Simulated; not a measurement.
# Phonons of ScPtAu in the AlB2 type

The plan: relax ScPtAu in the AlB2 type, check its phonons, and, if the lattice is stable, compute its Eliashberg function and ρ(T).

Calculated with an electronic-structure code; DFT PBEsol, scalar-relativistic, plane waves, PAW; PAW set soft_1.

The structure was built from a prototype and need not be the compound's stable phase.

## (1) Set-up

Symmetry: P-6m2, No. 187, hexagonal system. Conventional cell: a = 3.974 Å, b = 3.974 Å, c = 4.173 Å, α = 90.00°, β = 90.00°, γ = 120.00°. Sc has 6 Pt at 3.10 Å and 6 Au at 3.10 Å nearest. Au has 3 Pt at 2.29 Å and 6 Sc at 3.10 Å nearest. Nearest to Pt lie 3 Au at 2.29 Å and 6 Sc at 3.10 Å. Farther neighbours are not listed.

## (2) Rough relaxation

Large forces or a large pressure at the start call for a first relaxation with loose thresholds.

Contents of input.yaml:

```yaml
crystal:
  lattice:
    - [3.97399, 0.0, 0.0]
    - [-1.987, 3.44158, 0.0]
    - [0.0, 0.0, 4.17269]
  atoms:
    - { symbol: Sc, position: [0.0, 0.0, 0.0] }
    - { symbol: Au, position: [0.33333333, 0.66666667, 0.5] }
    - { symbol: Pt, position: [0.66666667, 0.33333333, 0.5] }
kpoints:
  mp_grid: { grid: [6, 6, 6] }
hamiltonian:
  xc: pbesol
  pseudopotentials: { kind: paw, paw: { folder: soft_1 }, xc_functional: pbe }
scf:
  occupations: { method: gaussian, width: 0.1 }
output:
  forces: true
  stress: true
  eigenvalues: true
relax:
  adjacent_minimum: "off"
  f_tol: 0.05
  max_steps: 80
  cell: { stress_tol: 0.5 }
```

The run is started by

```bash
> dft run input.yaml --threads 4 --pin off --max-ram 12288MiB --backend cpu --events-out ev --progress --plain --runs-dir out
```

Numbers of over 12 decimals in the logs are rounded to 6 here.

Output:

```text
The last accepted step is kept in <dir> (removed where the run ends without a failure and the disk answers)
Engine: dft, aarch64-unknown-linux-gnu
Pseudopotentials: kind: paw
Pseudopotential: Sc, paw, valence charge 11, recommended cutoff 420 eV (normal), soft_1/Sc.paw
Pseudopotential: Au, paw, valence charge 19, recommended cutoff 420 eV (normal), soft_1/Au.paw
Pseudopotential: Pt, paw, valence charge 18, recommended cutoff 420 eV (normal), soft_1/Pt.paw
Functional definition: PBEsol
  exchange = pbesol_x
  correlation = pbesol_c
Crystal: 3 atoms, lattice volume = 57.069 Å³
Basis set: ecut = 420 eV, 1117 PW (Γ), exchange–correlation on 54×54×60 points (8 copies of the dense FFT grid, shifted against one another)
Bands: 29, of which v1, the nominal top of the filled ones, is band 24 counted from 1 (23 counted from 0)
Symmetry: 12 space group operations
Space group: P-6m2 (ITA 187), of the structure as read, at distance tolerance 3.9e-5 Å
k-points: 28 of 216 (time reversal used)
Non-local potential: Sc, projectors of the file, l = 0: 3, l = 1: 2, l = 2: 3, l = 3: 1
Non-local potential: Au, projectors of the file, l = 0: 3, l = 1: 2, l = 2: 2, l = 3: 1
Non-local potential: Pt, projectors of the file, l = 0: 3, l = 1: 2, l = 2: 2, l = 3: 1
PAW form: soft (Blöchl's): semilocal exchange-correlation on the pseudo side does not see the compensation charge
PAW frozen core: Sc, regenerated for the run's functional, and the local potential with it (the file was generated under x = pbe(κ = 0.804, μ = 0.219515), c = pbe(β = 0.066725))
PAW frozen core: Au, regenerated for the run's functional, and the local potential with it (the file was generated under x = pbe(κ = 0.804, μ = 0.219515), c = pbe(β = 0.066725))
PAW frozen core: Pt, regenerated for the run's functional, and the local potential with it (the file was generated under x = pbe(κ = 0.804, μ = 0.219515), c = pbe(β = 0.066725))
PAW one-centre angular grid: Sc, 590 points (default); XC on 64 Gauss nodes
PAW one-centre angular grid: Au, 590 points (default); XC on 64 Gauss nodes
PAW one-centre angular grid: Pt, 590 points (default); XC on 64 Gauss nodes
Initial density: superposition of atomic densities (chi_scale 0.1, normalization cell, long waves kept (reshape's long-wave potential 0.00 eV rms))
Initial wavefunctions: pseudopotential atomic-orbital guess
Functional: x = pbesol(κ = 0.804, μ = 0.123457), c = pbesol(β = 0.046)
SCF iter   1: F=—  HF=-27517.320777 eV  |F-HF|=—  |Δ(HF+E_count)|=         —  Δρ=3.95e-1  dr2=1.92e2  ethr=3.10e-3  ⟨swp⟩=3.5  Hψ=2645  notcnv=0
preconditioner: auto → Kerker (q_TF=auto, 2.651 Å⁻¹)  [metal: Δε(μ)=0.065 eV  Ē_g=4.162 eV  σ=0.100 eV  W_gap=0.33  n_scr=20 (ndim 8)  ℏωp=24.1 eV  f_vac=0.000  D(μ)=5.07/eV (n_scr^D=70)]
SCF iter   2: F=—  HF=-27508.906839 eV  |F-HF|=—  |Δ(HF+E_count)|=    8.41e0  Δρ=1.83e-1  dr2=4.38e1  ethr=3.10e-3  ⟨swp⟩=2.2  Hψ=1796  notcnv=0  defer=4
SCF iter   3: F=—  HF=-27505.931303 eV  |F-HF|=—  |Δ(HF+E_count)|=    2.98e0  Δρ=7.66e-2  dr2=8.07e0  ethr=3.10e-3  ⟨swp⟩=2.4  Hψ=1536  notcnv=0  defer=1
SCF iter   4: F=—  HF=-27505.052305 eV  |F-HF|=—  |Δ(HF+E_count)|=   8.79e-1  Δρ=3.10e-2  dr2=1.26e0  ethr=3.10e-3  ⟨swp⟩=2.1  Hψ=1169  notcnv=0  defer=3
SCF iter   5: F=—  HF=-27504.886600 eV  |F-HF|=—  |Δ(HF+E_count)|=   1.66e-1  Δρ=1.43e-2  dr2=2.55e-1  ethr=2.62e-3  ⟨swp⟩=2.0  Hψ=1049  notcnv=0  defer=6
SCF iter   6: F=—  HF=-27504.846389 eV  |F-HF|=—  |Δ(HF+E_count)|=   4.02e-2  Δρ=4.58e-3  dr2=2.31e-2  ethr=5.31e-4  ⟨swp⟩=2.2  Hψ=1021  notcnv=0  defer=4
SCF iter   7: F=—  HF=-27504.842351 eV  |F-HF|=—  |Δ(HF+E_count)|=   4.04e-3  Δρ=5.25e-4  dr2=2.04e-4  ethr=4.81e-5  ⟨swp⟩=2.1  Hψ=1108  notcnv=0  defer=6
SCF iter   8: F=—  HF=-27504.842337 eV  |F-HF|=—  |Δ(HF+E_count)|=   1.39e-5  Δρ=1.21e-4  dr2=8.53e-6  ethr=4.24e-7  ⟨swp⟩=2.1  Hψ=1234  notcnv=0  defer=6
SCF iter   9: F=—  HF=-27504.842325 eV  |F-HF|=—  |Δ(HF+E_count)|=   1.14e-5  Δρ=3.73e-5  dr2=7.85e-7  ethr=1.78e-8  ⟨swp⟩=2.0  Hψ=1373  notcnv=0  defer=6
SCF iter  10: F=-27504.842325 eV  HF=-27504.842325 eV  |F-HF|=4.36e-8  |Δ(HF+E_count)|=   7.07e-8  Δρ=1.30e-5  dr2=9.64e-8  ethr=2.08e-10  ⟨swp⟩=6.8  Hψ=3357  notcnv=0
SCF 1 converged in 10 iterations: F = -27504.842325 eV  dr2 = 9.64e-8
  greatest PAW one-centre occupation: 1.000 electrons in one spin orbital (limit 2), on the Au atom at site 1 (counted from 0), in its partial waves of l = 0
relax step   1: F+E_penalty+E_count = -27504.84232512 eV  Δ(F+E_penalty+E_count) = +0.000e0 eV  max|allowed force component| = 2.097e-16 eV/Å  Δτ_max = 0.0000 Å  P = +27.445 GPa  Ω = 57.069 Å³  (10 SCF iters, dr2 threshold 1.00e-7 eV, accepted)
Crystal: 3 atoms, lattice volume = 61.570 Å³
Basis set: ecut = 420 eV, 1183 PW (Γ), exchange–correlation on 54×54×60 points (8 copies of the dense FFT grid, shifted against one another)
Initial density: handed on by an earlier stage of this run
Initial wavefunctions: those handed on with the density
iter 1 solved again at ethr=2.64e-3 eV; its pass at ethr=3.10e-3 eV (dr2=1.27e0 eV) is discarded
SCF iter   1: F=—  HF=-27506.235387 eV  |F-HF|=—  |Δ(HF+E_count)|=         —  Δρ=3.07e-2  dr2=1.28e0  ethr=2.64e-3  ⟨swp⟩=1.0  Hψ=4267  notcnv=0
preconditioner: auto → Kerker (q_TF=auto, 2.617 Å⁻¹)  [metal: Δε(μ)=0.043 eV  Ē_g=6.014 eV  σ=0.100 eV  W_gap=0.24  n_scr=20 (ndim 8)  ℏωp=23.2 eV  f_vac=0.000  D(μ)=2.79/eV (n_scr^D=20)]
SCF iter   2: F=—  HF=-27506.076714 eV  |F-HF|=—  |Δ(HF+E_count)|=   1.59e-1  Δρ=1.48e-2  dr2=3.53e-1  ethr=2.64e-3  ⟨swp⟩=2.0  Hψ=957  notcnv=0
SCF iter   3: F=—  HF=-27506.023656 eV  |F-HF|=—  |Δ(HF+E_count)|=   5.31e-2  Δρ=5.70e-3  dr2=1.70e-2  ethr=7.35e-4  ⟨swp⟩=2.0  Hψ=1076  notcnv=0  defer=4
SCF iter   4: F=—  HF=-27506.023705 eV  |F-HF|=—  |Δ(HF+E_count)|=   5.00e-5  Δρ=3.96e-3  dr2=2.19e-2  ethr=3.54e-5  ⟨swp⟩=2.6  Hψ=1506  notcnv=0  defer=11
SCF iter   5: F=—  HF=-27506.021277 eV  |F-HF|=—  |Δ(HF+E_count)|=   2.43e-3  Δρ=3.34e-4  dr2=2.01e-4  ethr=3.54e-5  ⟨swp⟩=1.6  Hψ=832  notcnv=0  defer=11
SCF iter   6: F=—  HF=-27506.021271 eV  |F-HF|=—  |Δ(HF+E_count)|=   5.92e-6  Δρ=2.78e-4  dr2=7.83e-5  ethr=4.18e-7  ⟨swp⟩=2.0  Hψ=1104  notcnv=0  defer=11
SCF iter   7: F=—  HF=-27506.021263 eV  |F-HF|=—  |Δ(HF+E_count)|=   8.28e-6  Δρ=4.11e-5  dr2=2.11e-6  ethr=1.63e-7  ⟨swp⟩=1.5  Hψ=825  notcnv=0  defer=11
SCF iter   8: F=—  HF=-27506.021263 eV  |F-HF|=—  |Δ(HF+E_count)|=   4.85e-7  Δρ=1.66e-5  dr2=3.63e-7  ethr=6.25e-10  ⟨swp⟩=6.0  Hψ=3115  notcnv=0
[...]
relax step   5: F+E_penalty+E_count = -27507.20382693 eV  Δ(F+E_penalty+E_count) = -2.937e-1 eV  max|allowed force component| = 5.860e-17 eV/Å  Δτ_max = 0.0000 Å  P = -0.434 GPa  Ω = 57.950 Å³  energy of the carried Pulay correction = -8.507e-4 eV  (6 SCF iters, dr2 threshold 3.00e-7 eV, accepted)
relax step   6: F+E_penalty+E_count = -27507.44760945 eV  Δ(F+E_penalty+E_count) = -2.438e-1 eV  max|allowed force component| = 1.110e-16 eV/Å  Δτ_max = 0.0000 Å  P = -0.278 GPa  Ω = 55.945 Å³  energy of the carried Pulay correction = -4.077e-4 eV  (6 SCF iters, dr2 threshold 3.00e-7 eV, accepted)
relax step   7: F+E_penalty+E_count = -27507.62939062 eV  Δ(F+E_penalty+E_count) = -1.818e-1 eV  max|allowed force component| = 6.476e-17 eV/Å  Δτ_max = 0.0000 Å  P = +0.346 GPa  Ω = 53.742 Å³  energy of the carried Pulay correction = +1.207e-4 eV  (7 SCF iters, dr2 threshold 3.00e-7 eV, accepted)
relax step   8: F+E_penalty+E_count = -27507.73030568 eV  Δ(F+E_penalty+E_count) = -1.009e-1 eV  max|allowed force component| = 2.776e-17 eV/Å  Δτ_max = 0.0000 Å  P = +1.736 GPa  Ω = 51.618 Å³  energy of the carried Pulay correction = +6.504e-4 eV  (6 SCF iters, dr2 threshold 3.00e-7 eV, accepted)
relax step   9: F+E_penalty+E_count = -27507.73125548 eV  Δ(F+E_penalty+E_count) = -9.498e-4 eV  max|allowed force component| = 6.322e-17 eV/Å  Δτ_max = 0.0000 Å  P = -1.315 GPa  Ω = 52.505 Å³  energy of the carried Pulay correction = +3.591e-4 eV  (6 SCF iters, dr2 threshold 3.00e-7 eV, accepted)
relax step  10: F+E_penalty+E_count = -27507.73309206 eV  Δ(F+E_penalty+E_count) = -1.837e-3 eV  max|allowed force component| = 8.018e-17 eV/Å  Δτ_max = 0.0000 Å  P = -0.014 GPa  Ω = 52.085 Å³  energy of the carried Pulay correction = +4.928e-4 eV  (6 SCF iters, dr2 threshold 3.00e-7 eV, accepted)
relax step  11: F+E_penalty+E_count = -27507.75036580 eV  Δ(F+E_penalty+E_count) = -1.727e-2 eV  max|allowed force component| = 7.093e-17 eV/Å  Δτ_max = 0.0000 Å  P = +0.676 GPa  Ω = 52.085 Å³  stress off target by 1.01e0 GPa  SCF on the basis re-selected at this cell (its energy is not comparable with the rows above)  (6 SCF iters)
relax step  12: F+E_penalty+E_count = -27507.75123698 eV  Δ(F+E_penalty+E_count) = -8.712e-4 eV  max|allowed force component| = 1.288e-16 eV/Å  Δτ_max = 0.0000 Å  P = +0.054 GPa  Ω = 52.198 Å³  energy of the carried Pulay correction = -3.426e-5 eV  (6 SCF iters, dr2 threshold 3.00e-7 eV, accepted)
iter 1 solved again at ethr=1.05e-8 eV; its pass at ethr=3.10e-3 eV (dr2=5.06e-6 eV) is discarded
SCF iter   1: F=—  HF=-27507.751283 eV  |F-HF|=—  |Δ(HF+E_count)|=         —  Δρ=9.15e-6  dr2=7.31e-9  ethr=1.05e-8  ⟨swp⟩=3.2  Hψ=5044  notcnv=0
preconditioner: auto → none  [metal: Δε(μ)=0.042 eV  Ē_g=5.943 eV  σ=0.100 eV  W_gap=0.23  n_scr=8 (ndim 8)  ℏωp=25.2 eV  f_vac=0.000  D(μ)=2.09/eV (n_scr^D=8)]
SCF iter   2: F=—  HF=-27507.751268 eV  |F-HF|=—  |Δ(HF+E_count)|=   1.48e-5  Δρ=4.19e-6  dr2=1.37e-9  ethr=1.52e-11  ⟨swp⟩=2.2  Hψ=1490  notcnv=0
iter 3 did not close the SCF: its close was put off for the readings that it lacked (scf_convergence_deferred on its scf_iter line)
SCF iter   3: F=-27507.751268 eV  HF=-27507.751268 eV  |F-HF|=7.28e-12  |Δ(HF+E_count)|=   1.55e-9  Δρ=7.70e-7  dr2=1.35e-10  ethr=2.86e-12  ⟨swp⟩=2.0  Hψ=1130  notcnv=0
iter 4 did not close the SCF: its close was put off for the readings that it lacked (scf_convergence_deferred on its scf_iter line)
SCF iter   4: F=-27507.751268 eV  HF=-27507.751268 eV  |F-HF|=7.28e-12  |Δ(HF+E_count)|=  3.64e-11  Δρ=2.05e-7  dr2=3.94e-12  ethr=1.00e-12  ⟨swp⟩=1.0  Hψ=813  notcnv=0
iter 5 did not close the SCF: its close was put off for the readings that it lacked (scf_convergence_deferred on its scf_iter line)
SCF iter   5: F=-27507.751268 eV  HF=-27507.751268 eV  |F-HF|=3.64e-12  |Δ(HF+E_count)|=  1.09e-11  Δρ=2.68e-8  dr2=1.60e-13  ethr=1.00e-12  ⟨swp⟩=1.0  Hψ=812  notcnv=0
iter 6 did not close the SCF: its close was put off for the readings that it lacked (scf_convergence_deferred on its scf_iter line)
SCF iter   6: F=-27507.751268 eV  HF=-27507.751268 eV  |F-HF|=3.64e-12  |Δ(HF+E_count)|=  3.64e-12  Δρ=7.80e-9  dr2=3.89e-14  ethr=1.00e-12  ⟨swp⟩=1.0  Hψ=812  notcnv=0
SCF iter   7: F=-27507.751268 eV  HF=-27507.751268 eV  |F-HF|=1.82e-11  |Δ(HF+E_count)|=  3.64e-12  Δρ=1.23e-9  dr2=4.23e-16  ethr=1.00e-12  ⟨swp⟩=1.0  Hψ=1736  notcnv=0
SCF 13 converged in 7 iterations: F = -27507.751268 eV  dr2 = 4.23e-16
relax step  13: F+E_penalty+E_count = -27507.75126841 eV  Δ(F+E_penalty+E_count) = -3.143e-5 eV  max|allowed force component| = 1.264e-16 eV/Å  Δτ_max = 0.0000 Å  P = +0.054 GPa  Ω = 52.198 Å³  stress off target by 5.82e-2 GPa  SCF on the basis re-selected at this cell (its energy is not comparable with the rows above)  (7 SCF iters)
basis re-selected at this cell: Δ(F+E_penalty+E_count) = -3.143e-5 eV, ΔP = -0.001 GPa vs the last step (what re-selecting the basis moved, of the pressure what is left beyond the Pulay correction that the steps carried, after the strain that the cell walked since its last selection, with what the two solves' SCF thresholds leave and, on support functions, any second-order correction that the steps lacked; it is no m [...]
SCF converged after 7 iterations
Free energy (F): -27507.751268 eV
Harris-Foulkes:  -27507.751268 eV  (|F-HF|=1.82e-11)
Internal energy: -27507.740838 eV  (E = F + TS)
E sigma→0 (E₀):  -27507.746053 eV
Entropy (-TS):   -0.010431 eV (-3.477 meV/atom)
Fermi energy:    17.853622 eV
--- Per-component energies (eV) ---
  E_band       = -567.641930
  E_kinetic    = 1383.674106
  E_local      = -4384.912233  (includes V_loc(G=0)·N_el)
  E_nonlocal   = 449.710486
  E_hartree    = 1756.793537
  E_xc         = -532.150602
  E_vxc        = -639.611403  (∫ρ·V_xc dr)
  E_paw        = -19902.337032  (= ΣΔE_a)
  E_vpaw       = -890.092652  (= ΣTr[D̂ρ^β])
  E_aug_tail   = 0.002693  (compensation charges beyond the density's cutoff)
  E_ewald      = -6279.247377
  E_core_change = 0.725583  (= ΣΔE_core)
  E_smearing   = -0.010431  (= −TS)
  E_closure    = -0.000000  (closes the sum)
  Σ components = -27507.751268   (vs F -27507.751268, Δ=0.00e0)
--- Forces (eV/Å), atoms counted from 1 ---
  atom   1  Sc     0.00000000     0.00000000    -0.00000000
  atom   2  Au     0.00000000    -0.00000000     0.00000000
  atom   3  Pt     0.00000000     0.00000000     0.00000000
  max |Σ_I F_I| component: 6.48e-17 eV/Å
--- Stress (GPa, compression-positive) ---
        0.051405       0.000000       0.000000
        0.000000       0.051405       0.000000
        0.000000       0.000000       0.058209
  P = ⅓ Tr σ = 0.0537 GPa (0.537 kbar)
--- Band table (eV; the first three rows and the last of 28) ---
  k-point 0: bands = [... 20 lower, 14.2388, 16.3941, 16.3941, 17.6938, 17.7863, 17.7863, 21.2329, 21.2329, ... 1 higher]
  k-point 1: bands = [... 20 lower, 14.3614, 15.8238, 15.8238, 18.4220, 18.7586, 18.7586, 20.7634, 20.7634, ... 1 higher]
  k-point 2: bands = [... 20 lower, 15.0506, 15.0506, 16.1306, 19.6719, 20.0889, 20.0889, 20.2914, 20.2914, ... 1 higher]
  k-point 27: bands = [... 20 lower, 15.4006, 17.0001, 17.4654, 18.4036, 18.5705, 18.8662, 19.2455, 21.4814, ... 1 higher]
--- Relaxed structure (11 steps of the walk, 11 accepted, 2 SCFs on fresh bases) ---
  F+E_penalty+E_count = -27507.75126841 eV   max|allowed force component| = 1.264e-16 eV/Å   (the final SCF, on the basis selected at the relaxed cell)
  cell:  # Å, volume = 52.1983 Å³
    - [4.584682, 3.330363372090609e-6, 0]
    - [-2.292344, 3.970450, 1.0132812286011805e-17]
    - [0, 1.2285382002617624e-17, 2.867524]
  atoms:
    - { symbol: Sc, position: [0, 0, 0] }
    - { symbol: Au, position: [0.333333, 0.666667, 0.500000] }
    - { symbol: Pt, position: [0.666667, 0.333333, 0.500000] }
```

Run time: 21 s. Hardware: 4 threads of Arm Neoverse V1, shared host; peak memory 0.43 GiB; 75 s of CPU time.

The steps of the relaxation:

```tsv
step	energy less that of the first step (eV)	largest force component (eV/Å)	pressure (GPa)	volume (Å³)
1	0.0000	0.0000	27.44	57.07
2	-1.1789	0.0000	6.58	61.57
3	-1.7252	0.0000	1.31	61.27
4	-2.0678	0.0000	-0.26	59.85
5	-2.3615	0.0000	-0.43	57.95
6	-2.6053	0.0000	-0.28	55.95
7	-2.7871	0.0000	0.35	53.74
8	-2.8880	0.0000	1.74	51.62
9	-2.8889	0.0000	-1.31	52.50
10	-2.8908	0.0000	-0.01	52.09
11*	-2.9080	0.0000	0.68	52.09
12	-2.9089	0.0000	0.05	52.20
13*	-2.9089	0.0000	0.05	52.20
```

Relaxation steps marked * repeat the geometry before them on a plane-wave basis chosen anew for their cell, so energy and pressure can jump there.

Forces are held to the 12 operations that the run works with; a distortion that breaks them can't arise in this run.

```tsv
cell as run	before	after	change
a (Å)	3.974	4.585	+15.4 %
b (Å)	3.974	4.585	+15.4 %
c (Å)	4.173	2.868	-31.3 %
volume (Å³/atom)	19.02	17.40	-8.5 %
```

The relaxed structure:

```cif
data_structure
_symmetry_space_group_name_H-M 'P 1'
_symmetry_Int_Tables_number 1
_cell_length_a 4.5847
_cell_length_b 4.5847
_cell_length_c 2.8675
_cell_angle_alpha 90.000
_cell_angle_beta 90.000
_cell_angle_gamma 120.000
_cell_volume 52.20
loop_
_atom_site_label
_atom_site_type_symbol
_atom_site_fract_x
_atom_site_fract_y
_atom_site_fract_z
_atom_site_occupancy
Sc1 Sc 0.00000 0.00000 0.00000 1
Au2 Au 0.33333 0.66667 0.50000 1
Pt3 Pt 0.66667 0.33333 0.50000 1
```

Numbers from this step:

* pressure: 0.05367 GPa
* volume per atom: 17.40 Å³/atom
* metallic on mesh: yes
* gap on the k-mesh: 0 eV

The largest force is now zero by symmetry and the largest stress component 0.058 GPa.

## (3) Relaxing cell and atoms

Lattice constant and positions set the bands and the force constants, so the cell is relaxed first.

input.yaml, the sections that differ from step 2:

```yaml
crystal:
  lattice:
    - [4.5846823215, 3.3304e-06, 0.0]
    - [-2.2923440449, 3.9704496935, 0.0]
    - [0.0, 0.0, 2.8675242755]
  atoms:
    - { symbol: Sc, position: [0.0, 0.0, 0.0] }
    - { symbol: Au, position: [0.3333333333, 0.6666666667, 0.5] }
    - { symbol: Pt, position: [0.6666666667, 0.3333333333, 0.5] }
kpoints:
  mp_grid: { grid: [9, 9, 10] }
relax:
  adjacent_minimum: "off"
  f_tol: 0.005
  max_steps: 80
  cell: { stress_tol: 0.05 }
# hamiltonian, scf, output: as in step 2
```

Output:

```text
[the first part of the log is left out]
  E_paw        = -19902.299030  (= ΣΔE_a)
  E_vpaw       = -890.036040  (= ΣTr[D̂ρ^β])
  E_aug_tail   = 0.002718  (compensation charges beyond the density's cutoff)
  E_ewald      = -6259.801402
  E_core_change = 0.725583  (= ΣΔE_core)
  E_smearing   = -0.012658  (= −TS)
  E_closure    = 0.000000  (closes the sum)
  Σ components = -27507.727464   (vs F -27507.727464, Δ=0.00e0)
[...]
--- Stress (GPa, compression-positive) ---
       -0.001993      -0.000000       0.000000
       -0.000000      -0.001993       0.000000
        0.000000       0.000000      -0.001217
  P = ⅓ Tr σ = -0.0017 GPa (-0.017 kbar)
--- Band table (eV; the first three rows and the last of 72) ---
[...]
--- Relaxed structure (5 steps of the walk, 4 accepted, 1 SCFs on fresh bases) ---
[...]
cell:  # Å, volume = 52.6200 Å³
    - [4.567326, 3.3177569974057444e-6, 0.0]
    - [-2.283666, 3.955419, 0.0]
    - [0.0, 0.0, 2.912704]
  atoms:
    - { symbol: Sc, position: [0, 0, 0.0] }
    - { symbol: Au, position: [0.333333, 0.666667, 0.5] }
    - { symbol: Pt, position: [0.666667, 0.333333, 0.5] }
```

The job ended after 23 s (4 threads; peak memory 0.49 GiB; 87 s of CPU time).

Relaxation path:

```tsv
step	energy less that of the first step (eV)	largest force component (eV/Å)	pressure (GPa)	volume (Å³)
1	0.0000	0.0000	0.39	52.20
2	-0.0054	0.0000	-0.28	52.73
3	-0.0054	0.0000	0.39	52.51
4	-0.0055	0.0000	-0.07	52.65
5	-0.0055	0.0000	0.00	52.62
6	-0.0056	0.0000	0.00	52.62
```

The log counts 1 steps on a newly chosen plane-wave basis, not all of them marked here; energy and pressure can jump at such steps. Relaxation step 3 was tried and not accepted.

```tsv
conventional cell, symmetrised	before	after	change
a (Å)	4.585	4.567	-0.4 %
b (Å)	4.585	4.567	-0.4 %
c (Å)	2.868	2.913	+1.6 %
volume (Å³/atom)	17.40	17.54	+0.8 %
```

The relaxed structure:

```xyz
3
Lattice="4.5673 0.0000 0.0000 -2.2837 3.9554 0.0000 0.0000 0.0000 2.9127" Properties=species:S:1:pos:R:3 pbc="T T T"
Sc    0.0000    0.0000    0.0000
Au    0.0000    2.6369    1.4564
Pt    2.2837    1.3185    1.4564
```

This step gave:

| Item | Value |
| --- | --- |
| pressure | -0.001734 GPa |
| volume per atom | 17.54 Å³/atom |

The largest force is now zero by symmetry and the largest stress component 0.0020 GPa.

(Part 1 of 3 ends here.)

[Logs are printed without paths, hosts, clocks, repeated set-up lines and the standing remarks that a program may print on its own settings, such as how far it seeks lower states.]

[Hosts, paths, dates, database ids (printed as entryN), source tags and the programs' standing remarks are cut or masked in the printed files.]
